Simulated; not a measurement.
# Magnetoresistance across the layers: Ir(100) / 4 Fe(100) / 1 Ir(100) / 4 Fe(100) / Ir(100), part 2 of 3

Wanted: ballistic GMR of Ir(100) / 4 Fe(100) / 1 Ir(100) / 4 Fe(100) / Ir(100) and its neighbours in thickness.

unnamed code; plane-wave DFT, PBE, PAW files, collinear spin; ballistic transport by layer matching (Landauer), zero bias; PAW set soft_1.

So far, absolute magnetization (μB): step 2 (parallel, 1-layer spacer) 20.8. Also lead conductance per cell (G₀): step 2 2.03.

In doubt: warnings of the run leave room for a lower electronic state (step 7), so energies may not be the lowest and differences between runs may mislead.

### 3. Antiparallel, 1-layer spacer, alignment antiparallel

The second film's moments are reversed.

Input file input.yaml:

```yaml
crystal:
  lattice:
    - [2.7148657757, 0.0, 0.0]
    - [0.0, 2.7148657757, 0.0]
    - [0.0, 0.0, 31.9795972116]
  atoms:
    - { symbol: Ir, position: [0.0, 0.0, 0.0300144493] }
    - { symbol: Ir, position: [0.5, 0.5, 0.090043348] }
    - { symbol: Ir, position: [0.0, 0.0, 0.1500722466] }
    - { symbol: Ir, position: [0.5, 0.5, 0.2101011453] }
    - { symbol: Fe, position: [0.0, 0.0, 0.265097533], spin: 3.0 }
    - { symbol: Fe, position: [0.5, 0.5, 0.3150614096], spin: 3.0 }
    - { symbol: Fe, position: [0.0, 0.0, 0.3650252863], spin: 3.0 }
    - { symbol: Fe, position: [0.5, 0.5, 0.414989163], spin: 3.0 }
    - { symbol: Ir, position: [0.0, 0.0, 0.4699855507] }
    - { symbol: Fe, position: [0.5, 0.5, 0.5249819383], spin: -3.0 }
    - { symbol: Fe, position: [0.0, 0.0, 0.574945815], spin: -3.0 }
    - { symbol: Fe, position: [0.5, 0.5, 0.6249096917], spin: -3.0 }
    - { symbol: Fe, position: [0.0, 0.0, 0.6748735684], spin: -3.0 }
    - { symbol: Ir, position: [0.5, 0.5, 0.7298699561] }
    - { symbol: Ir, position: [0.0, 0.0, 0.7898988547] }
    - { symbol: Ir, position: [0.5, 0.5, 0.8499277534] }
    - { symbol: Ir, position: [0.0, 0.0, 0.909956652] }
    - { symbol: Ir, position: [0.5, 0.5, 0.9699855507] }
magnetization:
  spin_polarized: true
kpoints:
  mp_grid: { grid: [15, 15, 1] }
hamiltonian:
  xc: pbe
  pseudopotentials: { kind: paw, paw: { folder: soft_1 } }
scf:
  occupations: { method: fermi_dirac, width: 0.05 }
output:
  transmission:
    leads: [[0, 1]]
    kmesh: [24, 24]
    e_range: [-0.27, 0.27]
    de: 0.036
  write_potential: true
  write_density: true
  volumetric_format: npy
  elf: true
```

Started as:

```bash
$ dft run input.yaml --threads 8 --pin off --max-ram 15360MiB --backend cpu --events-out ev --progress --plain --runs-dir out
```

Numbers of over 12 decimals in the logs are rounded to 6 here.

What it wrote:

```text
[...]
Crystal: 18 atoms, lattice volume = 235.705 Å³
Basis set: ecut = 420 eV, 4695 PW (Γ)
Bands: 194, of which v1, the nominal top of the filled ones, is band 149 counted from 1 (148 counted from 0)
Symmetry: 8 space group operations
[...]
k-points: 36 of 225
[...]
Starting moments: Σ|m| = 24 μB on 8 of 18 sites
Starting magnetic order: antiferromagnet; an inversion exchanges its spin sublattices: spin-degenerate at every k-point
[...]
SCF iter   1: F=—  HF=-155211.262080 eV  |F-HF|=—  |Δ(HF+E_count)|=         —  Δρ=4.37e-2 (↑4.37e-2 ↓4.37e-2)  dr2=3.28e2  dr2_m=1.19e0  M=-0.000 μB ∫|m|=20.138 μB  β_m=0.30  ethr=3.10e-3  ⟨swp⟩=4.7  Hψ=42916  notcnv=0  defer=626
[...]
SCF iter  20: F=-155212.025690 eV  HF=-155212.025690 eV  |F-HF|=5.06e-8  |Δ(HF+E_count)|=   1.72e-9  Δρ=6.23e-7 (↑6.23e-7 ↓6.18e-7)  dr2=5.10e-8  dr2_m=1.11e-10  M=0.000 μB ∫|m|=20.892 μB  ethr=3.06e-11  ⟨swp⟩=7.9  Hψ=48764  notcnv=0
SCF 1 converged in 20 iterations: F = -155212.025690 eV  dr2 = 5.10e-8
[...]
transmission: 1063 of 10556 steps passed
transmission: 2123 of 10556 steps passed
[...]
transmission: 10556 of 10556 steps passed
SCF converged after 20 iterations
Magnetization: 0.0000 μB (149.0000 up, 149.0000 down)
Absolute magnetization: 20.9023 μB (∫|ρ↑−ρ↓|, with the PAW one-centre terms)
[...]
Per-site moments (μB) at R_I (Å): [(0.00770721, 1.119882), (0.00576127, 1.119882), (-0.072978, 1.119882), (0.078591, 1.073966), (2.360910, 1.030284), (2.526991, 1.030284), (2.542186, 1.030284), (2.413215, 1.030284), (1.1615294578894673e-7, 1.073966), (-2.413215, 1.030284), (-2.542186, 1.030284), (-2.526991, 1.030284), (-2.360910, 1.030284), (-0.078591, 1.073966), (0.072978, 1.119882), (-0.00576126, 1.119882), (-0.00770723, 1.119882), (1.93078679898495e-8, 1.119882)]
Free energy (F): -155212.025690 eV
[...]
Internal energy: -155211.882540 eV  (E = F + TS)
E sigma→0 (E₀):  -155211.954115 eV
Entropy (-TS):   -0.143151 eV (-7.953 meV/atom)
Fermi energy:    22.569941 eV
[...]
--- Band table (eV; the first three rows and the last of 72) ---
  k-point 0 ↑: bands = [... 145 lower, 22.0955, 22.1365, 22.3246, 22.3246, 22.4359, 22.5052, 22.5052, 22.6843, ... 41 higher]
  k-point 1 ↑: bands = [... 145 lower, 22.0746, 22.1332, 22.2216, 22.3345, 22.3392, 22.4729, 22.5111, 22.6238, ... 41 higher]
  k-point 2 ↑: bands = [... 145 lower, 21.8878, 21.9642, 22.1338, 22.2791, 22.3146, 22.3632, 22.4273, 22.5004, ... 41 higher]
  k-point 35 ↓: bands = [... 145 lower, 23.9471, 23.9498, 23.9546, 23.9623, 23.9827, 24.0000, 24.0178, 24.1265, ... 41 higher]
--- Transmission ---
  basis      : 69 plane waves across, 58 finite elements along
  points     : 91, standing for a mesh of 24 x 24
[...]
filled         : 8.5 meV over the level at which it is neutral
    channels       : 2.048611e0 up, 2.055556e0 down
[...]
slowest decay  : 0.0204 /Å at (0.4583, 0.2917)
  junction   : crystal 0 to crystal 0, -0.70 to 29.36 Å
    transmission   : 2.838722e-1 up, 2.839380e-1 down
[...]
resistance     : 2.7621e-3 Ω µm² beyond half of each lead's own
```

Elapsed: 2 min, on 8 threads of Intel Xeon 6975P-C (Granite Rapids), shared host; peak memory 3.7 GiB; 13 min of CPU time.

This step gave:

| Item | Value |
| --- | --- |
| free energy | -155212.0257 eV |
| energy at zero smearing | -155211.9541 eV |
| Fermi energy | 22.57 eV |
| absolute magnetization | 20.90 μB |
| step of the lead's potential | 3.4 meV |
| lead conductance per cell | 2.026 G₀ |
| conductance of the junction | 3.09e14 S/m² |
| junction conductance per cell | 0.2944 G₀ |
| estimated errors of the junction's conductance | 0.8, 0.2, 10.9, 4.8, 0.4 % (energy step, band edges, k-mesh, leads' steps, distance from neutral) |
| area resistance that the stack adds (contact term taken off, spin by spin) | 2.762 fΩ m² |

Per spin. Transmission, zone mean, T up = T down against energy, zero at the Fermi level:

| energy (eV) | transmission, zone mean, T up = T down |
| --- | --- |
| -0.270 | 0.227 |
| -0.234 | 0.185 |
| -0.198 | 0.195 |
| -0.162 | 0.201 |
| -0.126 | 0.236 |
| -0.090 | 0.276 |
| -0.054 | 0.304 |
| -0.018 | 0.313 |
| 0.018 | 0.284 |
| 0.054 | 0.280 |
| 0.090 | 0.269 |
| 0.126 | 0.280 |
| 0.162 | 0.279 |
| 0.198 | 0.290 |
| 0.234 | 0.313 |
| 0.270 | 0.319 |

Transmission over k1 and k2. At -0.0180 eV from the Fermi level (the log's summary may quote the solved energy on the other side of it), spin up.

Ten even steps from '0' (0.000) to '9' (0.931):
```
764000200316061300200046
248001000170007100010084
000021110032023001112000
000200191008080019100200
001100555563136555500110
020115689972127998651102
000195899850005899859100
000015995853035859951000
031005988283338288950013
017306755894749855760371
060283203345254330238206
000001100372127300110000
060283203345254330238206
017306755894749855760371
031005988283338288950013
000015995853035859951000
000195899850005899859100
020115689972127998651102
001100555563136555500110
000200191008080019100200
000021110032023001112000
248001000170007100010084
764000200316061300200046
972000000000000000000027
```
Columns: k1 (b1) from -0.5 to 0.458; rows upwards: k2 (b2) from -0.5 to 0.458.

Transmission over k1 and k2. At -0.0180 eV from the Fermi level (the log's summary may quote the solved energy on the other side of it), spin down.

Values, 12 rows by 16 columns, each cell a mean:
```
0.484 0.549 0.024 0.055 0.116 0.013 0.293 0.356 0.124 0.384 0.158 0.016 0.129 0.054 0.200 0.519
0.041 0.031 0.116 0.080 0.252 0.253 0.089 0.422 0.200 0.307 0.065 0.385 0.100 0.098 0.087 0.032
0.045 0.102 0.097 0.203 0.591 0.685 0.688 0.424 0.199 0.533 0.710 0.662 0.468 0.137 0.102 0.119
0.004 0.016 0.242 0.511 0.865 0.739 0.717 0.319 0.081 0.428 0.760 0.812 0.734 0.530 0.066 0.012
0.087 0.357 0.133 0.398 0.745 0.674 0.643 0.524 0.471 0.689 0.585 0.669 0.713 0.229 0.255 0.288
0.136 0.133 0.235 0.310 0.149 0.138 0.403 0.443 0.248 0.502 0.279 0.088 0.220 0.370 0.108 0.217
0.157 0.377 0.335 0.473 0.418 0.397 0.592 0.526 0.475 0.589 0.523 0.349 0.478 0.464 0.313 0.363
0.056 0.108 0.071 0.381 0.869 0.712 0.586 0.447 0.231 0.560 0.583 0.761 0.772 0.243 0.062 0.135
0.049 0.074 0.246 0.519 0.751 0.872 0.761 0.312 0.109 0.465 0.847 0.868 0.633 0.527 0.080 0.109
0.026 0.064 0.119 0.000 0.462 0.459 0.305 0.511 0.254 0.425 0.304 0.582 0.227 0.000 0.147 0.045
0.157 0.327 0.049 0.127 0.072 0.051 0.228 0.275 0.071 0.390 0.074 0.057 0.090 0.135 0.132 0.262
0.762 0.426 0.035 0.017 0.094 0.004 0.135 0.248 0.125 0.162 0.110 0.007 0.091 0.034 0.120 0.545
```
Columns: k1 (b1) from -0.5 to 0.458; rows upwards: k2 (b2) from -0.5 to 0.458.

Spin density in the ca plane at fractional y = 0.000, with atoms of Ir and Fe within 0.2 Å of it.

Values in e/Å³, 5 rows by 16 columns, each cell a mean:
```
 0.0  0.1  1.7  0.2  0.0  1.6  0.5  0.0  0.0  0.0  0.0 -0.1 -1.9 -0.1  0.0 -1.6
 0.0  0.0  0.1  0.0  0.0  0.1  0.0  0.0  0.0  0.0  0.0  0.0 -0.1  0.0  0.0 -0.1
 0.0  0.0  0.0  0.0  0.0  0.0  0.0  0.0  0.0  0.0  0.0  0.0  0.0  0.0  0.0  0.0
 0.0  0.0  0.4  0.0  0.0  0.4  0.1  0.0  0.0  0.0  0.0  0.0 -0.4  0.0  0.0 -0.4
 0.0  0.1  2.8  0.3  0.0  2.6  0.8  0.0  0.0  0.0  0.0 -0.2 -3.0 -0.2  0.0 -2.6
```
Columns run along c (16.0 Å, from fractional 0.19 to 0.69 of the cell), rows up along a (2.7 Å). Atoms in or near the plane, at fractional coordinates: Fe at (0.27, 0.00), Fe at (0.37, 0.00), Ir at (0.47, 0.00), Fe at (0.57, 0.00), Fe at (0.67, 0.00).

Valence density in the ca plane at fractional y = 0.000, with atoms of Ir and Fe within 0.2 Å of it. It is the smooth field of the valence electrons, not physical close to the nuclei.

Values in e/Å³, 5 rows by 16 columns, each cell a mean:
```
 0  0 11  1  0  9  3  0  3  5  0  1 11  1  0 10
 0  0  1  0  0  1  0  0  1  1  0  0  1  0  0  1
 0  0  0  0  0  0  0  0  0  0  0  0  0  0  0  0
 0  0  2  0  0  2  1  0  1  2  0  0  2  0  0  2
 0  1 17  2  0 14  4  0  4  6  0  1 17  1  0 16
```
Columns run along c (16.0 Å, from fractional 0.19 to 0.69 of the cell), rows up along a (2.7 Å). Atoms in or near the plane, at fractional coordinates: Fe at (0.27, 0.00), Fe at (0.37, 0.00), Ir at (0.47, 0.00), Fe at (0.57, 0.00), Fe at (0.67, 0.00).

ELF in the ca plane at fractional y = 0.000, with atoms of Ir and Fe within 0.2 Å of it. It is the smooth field of the valence electrons, not physical close to the nuclei.

Ten even steps from '0' (0.14) to '9' (0.88), each cell a mean:
```
10000277301310377201222555531210168410220268
11110022102320122112222355422221023102321123
22222000122222100122222222222223100023222100
22333211332223311332112222222123321233223321
22232100232233100232122222222123200123223210
21221011112221011012222244322222011112221111
11110155201310255101222455522220146301220156
10000399401310499301212544531210179610210389
```
Columns run along c (16.0 Å, from fractional 0.19 to 0.69 of the cell), rows up along a (2.7 Å). Atoms in or near the plane, at fractional coordinates: Fe at (0.27, 0.00), Fe at (0.37, 0.00), Ir at (0.47, 0.00), Fe at (0.57, 0.00), Fe at (0.67, 0.00).

The conductance of the junction is 3.1e14 S/m², 40 % under the 5.2e14 S/m² of the last finished run.

### 4. Magnetoresistance, 1-layer spacer

This step: plane-wave DFT, PBE, PAW files, collinear spin; ballistic transport by layer matching (Landauer), zero bias; (parallel - antiparallel) / antiparallel conductance; PAW set soft_1.

Numbers from this step:

```
parallel          : 5.16e14
antiparallel      : 3.09e14
magnetoresistance : 66.71 %
```

Parallel films pass 0.516 and antiparallel ones 0.309×10¹⁵ S/m², a magnetoresistance of 67 %: one spin passes both films easily only when they are parallel.

### 5. Coupling energy, 1-layer spacer

This step: plane-wave DFT, PBE, PAW files, collinear spin; ballistic transport by layer matching (Landauer), zero bias; (E parallel - E antiparallel) / 2A, printed in mJ/m^2; PAW set soft_1.

Numbers from this step:

```
E parallel less E antiparallel : 0.05765 eV
coupling of the two films      : 62.66 mJ/m²
```

The antiparallel state lies lower, by 58 meV per cell.

### 6. Parallel, 2-layer spacer, spacer layers 2

The spacer grows to 2 layers, parallel moments first.

This step: plane-wave DFT, PBE, PAW files, collinear spin; ballistic transport by layer matching (Landauer), zero bias; PAW set soft_1.

System of this step: Ir(100) / 4 Fe(100) / 2 Ir(100) / 4 Fe(100) / Ir(100). The cell holds 18 atoms: 10 Ir and 8 Fe. Cell: a = 2.715 Å, b = 2.715 Å, c = 31.980 Å, α = 90.0°, β = 90.0°, γ = 90.0°. It derives from Ir and Fe. Regions: lead, 8 atoms (8 Ir); films, 10 atoms (8 Fe and 2 Ir). The structure is stacked along c, and the current runs across the ab planes.

input.yaml, as its differences from that of step 3:

```diff
@@ -15,7 +15,7 @@
     - { symbol: Ir, position: [0.0, 0.0, 0.4699855507] }
-    - { symbol: Fe, position: [0.5, 0.5, 0.5249819383], spin: -3.0 }
-    - { symbol: Fe, position: [0.0, 0.0, 0.574945815], spin: -3.0 }
-    - { symbol: Fe, position: [0.5, 0.5, 0.6249096917], spin: -3.0 }
-    - { symbol: Fe, position: [0.0, 0.0, 0.6748735684], spin: -3.0 }
-    - { symbol: Ir, position: [0.5, 0.5, 0.7298699561] }
+    - { symbol: Ir, position: [0.5, 0.5, 0.5300144493] }
+    - { symbol: Fe, position: [0.0, 0.0, 0.585010837], spin: 3.0 }
+    - { symbol: Fe, position: [0.5, 0.5, 0.6349747137], spin: 3.0 }
+    - { symbol: Fe, position: [0.0, 0.0, 0.6849385904], spin: 3.0 }
+    - { symbol: Fe, position: [0.5, 0.5, 0.734902467], spin: 3.0 }
     - { symbol: Ir, position: [0.0, 0.0, 0.7898988547] }
@@ -42,2 +42 @@
   volumetric_format: npy
-  elf: true
```

What it wrote:

```text
[...]
Crystal: 18 atoms, lattice volume = 235.705 Å³
Basis set: ecut = 420 eV, 4695 PW (Γ)
Bands: 194, of which v1, the nominal top of the filled ones, is band 149 counted from 1 (148 counted from 0)
Symmetry: 16 space group operations
[...]
k-points: 36 of 225
[...]
Starting moments: Σ|m| = 24 μB on 8 of 18 sites
[...]
points     : 91, standing for a mesh of 24 x 24
[...]
filled         : 16.1 meV over the level at which it is neutral
    channels       : 2.055556e0 up, 2.055556e0 down
[...]
slowest decay  : 0.0206 /Å at (0.4583, 0.2917)
  junction   : crystal 0 to crystal 0, 0.70 to 30.76 Å
    transmission   : 5.668540e-1 up, 3.205675e-1 down
[...]
resistance     : 1.5942e-3 Ω µm² beyond half of each lead's own
[key lines of the parts left out:]
SCF converged after 20 iterations
Magnetization: 19.5682 μB (158.7841 up, 139.2159 down)
Free energy (F): -155212.018782 eV
Fermi energy:    22.566055 eV
```

It took 92 s on 8 threads; peak memory 3.5 GiB; 9.8 min of CPU time.

This step gave:

| Property | Result |
| --- | --- |
| free energy | -155212.0188 eV |
| energy at zero smearing | -155211.9507 eV |
| magnetization | 19.57 μB |
| absolute magnetization | 21.02 μB |
| step of the lead's potential | 18.4 meV |
| lead conductance per cell | 2.029 G₀ |
| conductance of the junction | 4.76e14 S/m² |
| junction conductance per cell | 0.4524 G₀ |
| estimated errors of the junction's conductance | 0.1, 0, 9.5, 3785, 0.1 % (energy step, band edges, k-mesh, leads' steps, distance from neutral) |
| area resistance that the stack adds (contact term taken off, spin by spin) | 1.594 fΩ m² |

Per spin. Table of transmission, zone mean by energy, zero at the Fermi level:

| energy (eV) | T up | T down |
| --- | --- | --- |
| -0.270 | 0.601 | 0.234 |
| -0.234 | 0.577 | 0.307 |
| -0.198 | 0.559 | 0.341 |
| -0.162 | 0.500 | 0.390 |
| -0.126 | 0.518 | 0.357 |
| -0.090 | 0.543 | 0.323 |
| -0.054 | 0.566 | 0.331 |
| -0.018 | 0.569 | 0.341 |
| 0.018 | 0.567 | 0.321 |
| 0.054 | 0.568 | 0.347 |
| 0.090 | 0.581 | 0.283 |
| 0.126 | 0.572 | 0.284 |
| 0.162 | 0.580 | 0.323 |
| 0.198 | 0.598 | 0.378 |
| 0.234 | 0.612 | 0.422 |
| 0.270 | 0.596 | 0.419 |

The conductance of the junction is 4.8e14 S/m², 54 % over the 3.1e14 S/m² of the last finished run. The estimate from the leads' steps, 3785 %, is larger still.

### 7. Antiparallel, 2-layer spacer, spacer layers 2, alignment antiparallel

The second film's moments are reversed.

input.yaml, as its differences from that of step 6:

```diff
@@ -16,6 +16,6 @@
     - { symbol: Ir, position: [0.5, 0.5, 0.5300144493] }
-    - { symbol: Fe, position: [0.0, 0.0, 0.585010837], spin: 3.0 }
-    - { symbol: Fe, position: [0.5, 0.5, 0.6349747137], spin: 3.0 }
-    - { symbol: Fe, position: [0.0, 0.0, 0.6849385904], spin: 3.0 }
-    - { symbol: Fe, position: [0.5, 0.5, 0.734902467], spin: 3.0 }
+    - { symbol: Fe, position: [0.0, 0.0, 0.585010837], spin: -3.0 }
+    - { symbol: Fe, position: [0.5, 0.5, 0.6349747137], spin: -3.0 }
+    - { symbol: Fe, position: [0.0, 0.0, 0.6849385904], spin: -3.0 }
+    - { symbol: Fe, position: [0.5, 0.5, 0.734902467], spin: -3.0 }
     - { symbol: Ir, position: [0.0, 0.0, 0.7898988547] }
```

What it wrote:

```text
[...]
Crystal: 18 atoms, lattice volume = 235.705 Å³
Basis set: ecut = 420 eV, 4695 PW (Γ)
Bands: 194, of which v1, the nominal top of the filled ones, is band 149 counted from 1 (148 counted from 0)
Symmetry: 8 space group operations
[...]
k-points: 36 of 225
[...]
Starting moments: Σ|m| = 24 μB on 8 of 18 sites
[...]
points     : 91, standing for a mesh of 24 x 24
[...]
filled         : 10.2 meV over the level at which it is neutral
    channels       : 2.048611e0 up, 2.055556e0 down
[...]
slowest decay  : 0.0203 /Å at (0.4583, 0.2917)
  junction   : crystal 0 to crystal 0, 0.70 to 30.76 Å
    transmission   : 2.632591e-1 up, 2.656865e-1 down
[...]
resistance     : 2.9865e-3 Ω µm² beyond half of each lead's own
[key lines of the parts left out:]
SCF converged after 21 iterations
Magnetization: -0.0000 μB (149.0000 up, 149.0000 down)
Free energy (F): -155211.997537 eV
Fermi energy:    22.565405 eV
```

Run time: 2 min. Hardware: 8 threads; peak memory 3.6 GiB.

This step gave:

- free energy: -155211.9975 eV
- energy at zero smearing: -155211.9295 eV
- absolute magnetization: 21.11 μB
- step of the lead's potential: 14.9 meV
- lead conductance per cell: 2.027 G₀
- conductance of the junction: 2.89e14 S/m²
- junction conductance per cell: 0.2753 G₀
- estimated errors of the junction's conductance: 0.2, 0, 14.5, 24.5, 1.8 % (energy step, band edges, k-mesh, leads' steps, distance from neutral)
- area resistance that the stack adds (contact term taken off, spin by spin): 2.986 fΩ m²

Per spin. Table of transmission, zone mean by energy, zero at the Fermi level:

| energy (eV) | T up | T down |
| --- | --- | --- |
| -0.270 | 0.273 | 0.274 |
| -0.234 | 0.281 | 0.281 |
| -0.198 | 0.315 | 0.315 |
| -0.162 | 0.339 | 0.337 |
| -0.126 | 0.329 | 0.327 |
| -0.090 | 0.320 | 0.320 |
| -0.054 | 0.307 | 0.307 |
| -0.018 | 0.282 | 0.282 |
| 0.018 | 0.263 | 0.266 |
| 0.054 | 0.247 | 0.247 |
| 0.090 | 0.261 | 0.258 |
| 0.126 | 0.257 | 0.257 |
| 0.162 | 0.270 | 0.270 |
| 0.198 | 0.283 | 0.282 |
| 0.234 | 0.281 | 0.282 |
| 0.270 | 0.298 | 0.298 |

The conductance of the junction is 2.9e14 S/m², 39 % under the 4.8e14 S/m² of the last finished run.

### 8. Magnetoresistance, 2-layer spacer

This step: plane-wave DFT, PBE, PAW files, collinear spin; ballistic transport by layer matching (Landauer), zero bias; (parallel - antiparallel) / antiparallel conductance; PAW set soft_1.

Numbers from this step:

* parallel: 4.76e14
* antiparallel: 2.89e14
* magnetoresistance: 64.35 %

Parallel films pass 0.476 and antiparallel ones 0.289×10¹⁵ S/m², a magnetoresistance of 64 %: one spin passes both films easily only when they are parallel.

### 9. Coupling energy, 2-layer spacer

This step: plane-wave DFT, PBE, PAW files, collinear spin; ballistic transport by layer matching (Landauer), zero bias; (E parallel - E antiparallel) / 2A, printed in mJ/m^2; PAW set soft_1.

This step gave:

```yaml
e_parallel_less_e_antiparallel: -0.02116 eV
coupling_of_the_two_films: -23.00 mJ/m²
```

The parallel state lies lower, by 21 meV per cell.

(Part 2 of 3 ends here.)

[Logs are printed without paths, hosts, clocks, repeated set-up lines and the standing remarks that a program may print on its own settings, such as how far it seeks lower states.]

[Hosts, paths, dates, database ids (printed as entryN), source tags and the programs' standing remarks are cut or masked in the printed files.]
